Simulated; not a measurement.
## MoSeS (2H monolayer (Janus)): the PBE gap against the k mesh of the density

How far can the k mesh of the density be lowered for the gap of MoSeS (2H monolayer (Janus))?

Program: an electronic-structure code. Level of theory: DFT, PBE, plane waves, PAW. Results are calculated unless marked as measured.

### Step 1. Starting point

The cell holds 3 atoms: 1 Mo, 1 S and 1 Se. Cell: a = 3.252 Å, b = 3.252 Å, c = 30.775 Å, α = 90.0°, β = 90.0°, γ = 120.0°. Vacuum lies along c.

The structure was relaxed with PBE. The runs that relaxed it are not among those shown. The default PAW set here is soft_2. Its files were made with PBE. The Coulomb interaction is cut off across the vacuum.

### Step 2. k mesh of the density: 3×3×1

input.yaml reads:

```yaml
crystal:
  lattice:
    - [3.2515680678, 0.0, 0.0]
    - [-1.6257840339, 2.8159405489, 0.0]
    - [0.0, 0.0, 30.7751202832]
  atoms:
    - { symbol: Mo, position: [0.3333333333, 0.6666666667, 0.2943488617] }
    - { symbol: S, position: [0.6666666667, 0.3333333333, 0.3439808437] }
    - { symbol: Se, position: [0.6666666667, 0.3333333333, 0.2390023652] }
  periodic: [true, true, false]
kpoints:
  mp_grid: { grid: [3, 3, 1] }
  band_path:
    path: [[0.0, 0.0, 0.0], [0.5, 0.0, 0.0], [0.3333333333, 0.3333333333, 0.0]]
    npoints: 1
hamiltonian:
  xc: pbe
scf:
  occupations: { method: fixed }
  n_extra_bands: 5
output:
  eigenvalues: true
  forces: true
  stress: true
```

Command:

```console
dft run input.yaml --threads 3 --pin off --max-ram 92160MiB --backend cuda --events-out ev --progress --plain --runs-dir out --devices 1 --max-vram 13GiB
```

Numbers of over 12 decimals in the logs are rounded to 6 here.

Log:

```text
scf.n_extra_bands = 5 over 18 filled bands (N_el = 36.0): the run solves 23 bands
GPUs: using 1 of 1 available (devices: 1).
Engine: dft, x86_64-unknown-linux-gnu
Pseudopotentials: kind: paw
Pseudopotential: Mo, paw, valence charge 14, recommended cutoff 420 eV (normal), Mo.paw
Pseudopotential: S, paw, valence charge 6, recommended cutoff 420 eV (normal), S.paw
Pseudopotential: Se, paw, valence charge 16, recommended cutoff 420 eV (normal), Se.paw
Functional definition: PBE
  parameter kappa = 0.804
  parameter beta = 0.066725
  exchange = pbe_x(kappa = kappa, mu = beta*pi^2/3)
  correlation = pbe_c(beta = beta)
device memory: the entry about to start is reckoned to put 3.7 GiB on a device that reports 47.2 GiB free (of which the cap on the GPU budget leaves the run 13.0 GiB)
GPU FFT provider: cuFFT
GPU libraries: cuBLAS 13.8.2, cuFFT 12.4.0, cuSOLVER 12.3.4
Crystal: 3 atoms, lattice volume = 281.784 Å³
Basis set: ecut = 420 eV, 5623 PW (Γ), exchange–correlation on 48×48×432 points (8 copies of the dense FFT grid, shifted against one another)
Bands: 23, of which v1, the nominal top of the filled ones, is band 18 counted from 1 (17 counted from 0)
Symmetry: 6 space group operations
Space group: P3m1 (ITA 156), of the structure as read, at distance tolerance 6.6e-5 Å
k-points: 3 of 9 (time reversal used)
Non-local potential: Mo, projectors of the file, l = 0: 3, l = 1: 2, l = 2: 2, l = 3: 1
Non-local potential: S, projectors of the file, l = 0: 2, l = 1: 2, l = 2: 2
Non-local potential: Se, projectors of the file, l = 0: 2, l = 1: 2, l = 2: 3, l = 3: 1
PAW form: soft (Blöchl's): semilocal exchange-correlation on the pseudo side does not see the compensation charge
PAW one-centre angular grid: Mo, 590 points (default); XC on 64 Gauss nodes
PAW one-centre angular grid: S, 110 points (default); XC on 64 Gauss nodes
PAW one-centre angular grid: Se, 590 points (default); XC on 64 Gauss nodes
Initial density: superposition of atomic densities (neutral atoms: chi_scale 0, normalization atom), corrected by the library's trained network
Initial wavefunctions: pseudopotential atomic-orbital guess
GPU buffer pool allocated for 124416 grid points (all kernels)
GPU transforms: local potential and band sums: pruned to the plane-wave sphere, on 24×24×216
Functional: x = pbe(κ = 0.804, μ = 0.219515), c = pbe(β = 0.066725)
SCF iter   1: F=—  HF=-11329.551838 eV  |F-HF|=—  |Δ(HF+E_count)|=         —  Δρ=4.19e-3  dr2=1.43e-1  ethr=1.77e-3  ⟨swp⟩=8.0  Hψ=397  notcnv=0  defer=9
preconditioner: auto → Resta (q_TF=auto, 1.936 Å⁻¹)  ε∞=2.2  [insulator: Δε(μ)=1.514 eV  Ē_g=8.571 eV  n_scr=18 (ndim 8)  ℏωp=9.4 eV  f_vac=0.771  ε∞_Penn≈2.2  vacuum switching on, ρ_ref=5.3e-3 e/Å³]
SCF iter   2: F=—  HF=-11329.575170 eV  |F-HF|=—  |Δ(HF+E_count)|=   2.33e-2  Δρ=4.18e-3  dr2=3.35e-1  ethr=3.96e-4  ⟨swp⟩=4.7  Hψ=141  notcnv=0  defer=9  recentre
SCF iter   3: F=—  HF=-11329.541935 eV  |F-HF|=—  |Δ(HF+E_count)|=   3.32e-2  Δρ=1.95e-3  dr2=1.18e-2  ethr=3.96e-4  ⟨swp⟩=4.0  Hψ=101  notcnv=0  defer=9
SCF iter   4: F=—  HF=-11329.544756 eV  |F-HF|=—  |Δ(HF+E_count)|=   2.82e-3  Δρ=1.14e-3  dr2=8.68e-3  ethr=3.28e-5  ⟨swp⟩=3.3  Hψ=109  notcnv=0  defer=9
SCF iter   5: F=—  HF=-11329.544410 eV  |F-HF|=—  |Δ(HF+E_count)|=   3.46e-4  Δρ=3.18e-4  dr2=3.57e-4  ethr=2.41e-5  ⟨swp⟩=2.3  Hψ=92  notcnv=0  defer=9
SCF iter   6: F=—  HF=-11329.544392 eV  |F-HF|=—  |Δ(HF+E_count)|=   1.80e-5  Δρ=1.43e-4  dr2=1.12e-4  ethr=9.92e-7  ⟨swp⟩=3.3  Hψ=134  notcnv=0  defer=9
SCF iter   7: F=—  HF=-11329.544404 eV  |F-HF|=—  |Δ(HF+E_count)|=   1.28e-5  Δρ=6.14e-5  dr2=2.78e-5  ethr=3.11e-7  ⟨swp⟩=2.0  Hψ=83  notcnv=0  defer=8
SCF iter   8: F=—  HF=-11329.544527 eV  |F-HF|=—  |Δ(HF+E_count)|=   1.22e-4  Δρ=1.89e-5  dr2=2.38e-6  ethr=7.72e-8  ⟨swp⟩=2.3  Hψ=98  notcnv=0  defer=8
SCF iter   9: F=-11329.544526 eV  HF=-11329.544526 eV  |F-HF|=5.13e-10  |Δ(HF+E_count)|=   1.27e-7  Δρ=1.78e-6  dr2=7.29e-9  ethr=2.78e-10  ⟨swp⟩=24.7  Hψ=702  notcnv=0
SCF 1 converged in 9 iterations: F = -11329.544526 eV  dr2 = 7.29e-9
[...]
device memory: the entry about to start is reckoned to put 2.4 GiB on a device that reports 46.6 GiB free (of which the cap on the GPU budget leaves the run 13.0 GiB)
NSCF: frozen V_eff on 3 k-points
SCF converged after 9 iterations
Free energy (F): -11329.544526 eV
Harris-Foulkes:  -11329.544526 eV  (|F-HF|=5.13e-10)
Internal energy: -11329.544526 eV  (E = F + TS)
E sigma→0 (E₀):  -11329.544526 eV
Fermi energy:    -5.579763 eV
--- Per-component energies (eV) ---
  E_band       = -1097.202921
  E_kinetic    = 666.468029
  E_local      = -82980.763314  (includes V_loc(G=0)·N_el)
  E_nonlocal   = -424.248919
  E_hartree    = 40993.137095
  E_xc         = -385.041235
  E_vxc        = -414.959744  (∫ρ·V_xc dr)
  E_paw        = -5712.868576  (= ΣΔE_a)
  E_vpaw       = 70.020737  (= ΣTr[D̂ρ^β])
  E_aug_tail   = -0.000558  (compensation charges beyond the density's cutoff)
  E_ewald      = 36513.772951
  E_smearing   = -0.000000  (= −TS)
  E_closure    = 0.000000  (closes the sum)
  Σ components = -11329.544526   (vs F -11329.544526, Δ=0.00e0)
--- Forces (eV/Å), atoms counted from 1 ---
  atom   1  Mo    -0.00000000     0.00000000     0.00467307
  atom   2  S     -0.00000000     0.00000000    -0.15446283
  atom   3  Se    -0.00000000     0.00000000     0.14980479
  max |Σ_I F_I| component: 1.50e-5 eV/Å
--- 2D stress c σ (N/m, compression-positive) ---
        0.064666       0.000000       0.000000
        0.000000       0.064666       0.000000
        0.000000       0.000000       0.000000
  P = ½ c Tr σ = 0.0647 N/m
--- Band table (eV) ---
  k-point 0: bands = [... 14 lower, -7.5638, -6.8317, -6.8317, -5.6353, -2.8411, -2.8411, -2.5321, -2.5321, ... 1 higher]
  k-point 1: bands = [... 14 lower, -8.3111, -7.3420, -6.7552, -6.4932, -3.5394, -3.4634, -2.3764, -1.6601, ... 1 higher]
  k-point 2: bands = [... 14 lower, -9.0900, -8.5602, -7.7466, -5.5798, -4.0488, -2.7962, -2.2716, -1.0258, ... 1 higher]
```

Elapsed: 6 s, on 1 × NVIDIA H100 80GB HBM3 (shared by 6 runs) with 3 threads of AMD EPYC 7R13 (Zen 3), shared host; peak memory 0.99 GiB.

The column dr2 measures how far the density is from self-consistency, as an energy; F and HF (Harris–Foulkes) agree once it is small.

This step gave:

```
gap                  : 1.531 eV
valence top at       : K
conduction bottom at : K
least direct gap     : 1.531 eV
```

The gap is direct, at (0.333, 0.333, 0.000).

### Step 3. k mesh of the density: 6×6×1

input.yaml, as its differences from that of step 2:

```diff
@@ -11,3 +11,3 @@
 kpoints:
-  mp_grid: { grid: [3, 3, 1] }
+  mp_grid: { grid: [6, 6, 1] }
   band_path:
@@ -24 +24,5 @@
   stress: true
+  write_density: true
+  write_potential: true
+  elf: true
+  volumetric_format: npy
```

Log:

```text
[...]
GPUs: using 1 of 1 available (devices: 1).
[...]
GPU FFT provider: cuFFT
GPU libraries: cuBLAS 13.8.2, cuFFT 12.4.0, cuSOLVER 12.3.4
Crystal: 3 atoms, lattice volume = 281.784 Å³
Basis set: ecut = 420 eV, 5623 PW (Γ), exchange–correlation on 48×48×432 points (8 copies of the dense FFT grid, shifted against one another)
[...]
k-point 0: bands = [... 14 lower, -7.5299, -6.8453, -6.8453, -5.6423, -2.8444, -2.8444, -2.5203, -2.5203, ... 1 higher]
  k-point 1: bands = [... 14 lower, -7.8897, -7.2053, -6.7724, -5.8847, -3.5227, -3.0863, -3.0002, -2.2892, ... 1 higher]
  k-point 2: bands = [... 14 lower, -8.3175, -7.3119, -6.7585, -6.5296, -3.5674, -3.5266, -2.3956, -1.6627, ... 1 higher]
  k-point 6: bands = [... 14 lower, -9.0939, -8.5164, -7.7324, -5.6562, -4.0929, -2.8047, -2.3456, -1.0587, ... 1 higher]
[key lines of the parts left out:]
SCF converged after 9 iterations
Free energy (F): -11329.493226 eV
Fermi energy:    -5.642343 eV
P = ½ c Tr σ = 0.0019 N/m
```

Elapsed: 12 s, on 1 × NVIDIA H100 80GB HBM3 (shared by 6 runs) with 3 threads; peak memory 1 GiB.

This step gave:

- gap: 1.549 eV
- valence top at: Γ
- conduction bottom at: K
- least direct gap: 1.563 eV

The gap is 1.549 eV, +0.018 eV from the run before at this level.

### Step 4. k mesh of the density: 12×12×1 (the default)

input.yaml, the sections that differ from step 3:

```yaml
kpoints:
  mp_grid: { grid: [12, 12, 1] }
  band_path:
    path:
      - [0, 0, 0]
      - [0.5, 0, 0]
      - [0.3333333333333, 0.3333333333333, 0]
      - [0, 0, 0]
    npoints: 10
scf:
  occupations: { method: fermi_dirac, width: 0.02 }
  n_extra_bands: 5
# crystal, hamiltonian, output: as in step 3
```

Log:

```text
[...]
GPUs: using 1 of 1 available (devices: 1).
[...]
GPU FFT provider: cuFFT
GPU libraries: cuBLAS 13.8.2, cuFFT 12.4.0, cuSOLVER 12.3.4
Crystal: 3 atoms, lattice volume = 281.784 Å³
Basis set: ecut = 420 eV, 5623 PW (Γ), exchange–correlation on 48×48×432 points (8 copies of the dense FFT grid, shifted against one another)
[...]
k-point 0: bands = [... 14 lower, -7.5308, -6.8459, -6.8459, -5.6425, -2.8450, -2.8450, -2.5218, -2.5218, ... 1 higher]
  k-point 1: bands = [... 14 lower, -7.7578, -6.9788, -6.7477, -5.6798, -3.0276, -2.8939, -2.7551, -2.5857, ... 1 higher]
  k-point 2: bands = [... 14 lower, -7.8903, -7.2064, -6.7733, -5.8850, -3.5240, -3.0869, -3.0015, -2.2900, ... 1 higher]
  k-point 18: bands = [... 14 lower, -9.0950, -8.5170, -7.7333, -5.6578, -4.0930, -2.8054, -2.3472, -1.0592, ... 1 higher]
[key lines of the parts left out:]
SCF converged after 9 iterations
Free energy (F): -11329.494330 eV
Fermi energy:    -4.864172 eV
P = ½ c Tr σ = 0.0030 N/m
```

Wall time 6.9 s (1 × NVIDIA H100 80GB HBM3 (shared by 6 runs) with 3 threads); peak memory 1.1 GiB; 5.8 s of CPU time.

Numbers from this step:

| Item | Value |
| --- | --- |
| gap | 1.549 eV |
| valence top at | Γ |
| conduction bottom at | K |
| least direct gap | 1.565 eV |

The gap is 1.549 eV, as in the run before at this level.

### Step 5. The series

Differences are against the last row; a negative gap means that bands overlap, and a run with a band path holds that path's time. Times are wall times on 1 × NVIDIA H100 80GB HBM3 (shared by 6 runs) with 3 threads of AMD EPYC 7R13 (Zen 3), shared host, good to a factor of about two.

```csv
k mesh of the density,gap (eV),direct gap (eV),gap error (eV),energy error (meV/atom),irreducible k,time
3×3×1,1.531,1.531,−0.019,−16.7,3,6 s
6×6×1,1.549,1.563,+0.000,+0.4,7,12 s
12×12×1,1.549,1.565,+0.000,+0.0,19,6.9 s
```

### Step 6. Summary of results

| Item | Value |
| --- | --- |
| 3×3×1 | 1.531 eV |
| 6×6×1 | 1.549 eV |
| 12×12×1 | 1.549 eV |

In words: The gap holds to 0.02 eV from 3×3×1 on, the cheapest setting tried. At 3×3×1 the gap is off by −0.019 eV and the energy by −17 meV/atom. The gap is read over the mesh and added points near the edges, so meshes differ mainly through the density and, for a hybrid, the exchange operator.

[Paths, hosts, dates, memory and timing lines, banners, echoed tables and standing remarks are left out of the program output.]

[Logs are printed without paths, hosts, clocks, repeated set-up lines and the standing remarks that a program may print on its own settings, such as how far it seeks lower states.]

[Runs of the session that timed out or met a known fault of the program may be left out.]

[Cells called generated may have been cut or substituted from an entry of the Crystallography Open Database or the Materials Project.]

[Hosts, paths, dates, database ids (printed as entryN), source tags and the programs' standing remarks are cut or masked in the printed files.]
